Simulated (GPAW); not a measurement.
## Geometry or basis: what sets the conductance of a Au chain with a B atom bridging one bond

The cell holds 13 atoms: 12 Au and 1 B. Cell: a = 9.000 Å, b = 9.000 Å, c = 31.400 Å, α = 90.0°, β = 90.0°, γ = 90.0°. Regions: left lead, 6 atoms (6 Au); channel, 1 atom (1 B); right lead, 6 atoms (6 Au). Vacuum lies along a and b. The structure is stacked along c, and the current runs across the ab planes.

| Item | Value |
| --- | --- |
| method | GPAW LCAO, PAW setups; Landauer transmission from Green's functions with principal layers (ASE), zero bias (and 2 further levels or steps) |
| program | GPAW 26.7.0 |
| settings of one run | DZP basis, PBE, grid spacing 0.2 Å, smearing width 0.1 eV, energies (-2, 2, 0.025) eV, broadening 0.0001 eV, 1×1×3 SCF mesh, 15 k-points along the leads, period 7.8 Å, temperature 300 K, bias (0.1, 0.2, 0.5, 1, 1.5, 2) V |
| cost | 7 runs, 5.1 min in all on 1 thread of Arm Neoverse V2, shared host (the runs of this entry) |
| notes | The leads kept an estimated spacing and the cell its length, so the junction may be under some tension or compression. The geometry comes from the orbital basis, which tends to overbind, and kept the symmetry of the start, so a structure of lower symmetry may lie lower. The run had no spin polarisation, so a magnetic state, which chains and small molecules with open shells often have, wasn’t tested. Spin-orbit coupling is left out, which matters for the heavy atoms here. The currents use the zero-bias T(E) throughout, which holds only while the bias is small against the distance to the nearest feature. |
| conductance | 0.337 G₀ |
| transmission at the Fermi level, mean of the spins | 0.342 |

In the dzp basis the junction conducts 0.337 G₀ at 300 K, with T = 0.342 a spin at the Fermi level; the sz basis reaches that conductance within 10 %. Relaxation moved atoms by up to 0.0045 Å and took the conductance from 0.349 to 0.337 G₀, as a ratio about as much as the step from dzp to the minimal basis.

[Hosts, paths, dates, database ids (printed as entryN), source tags and the programs' standing remarks are cut or masked in the printed files.]
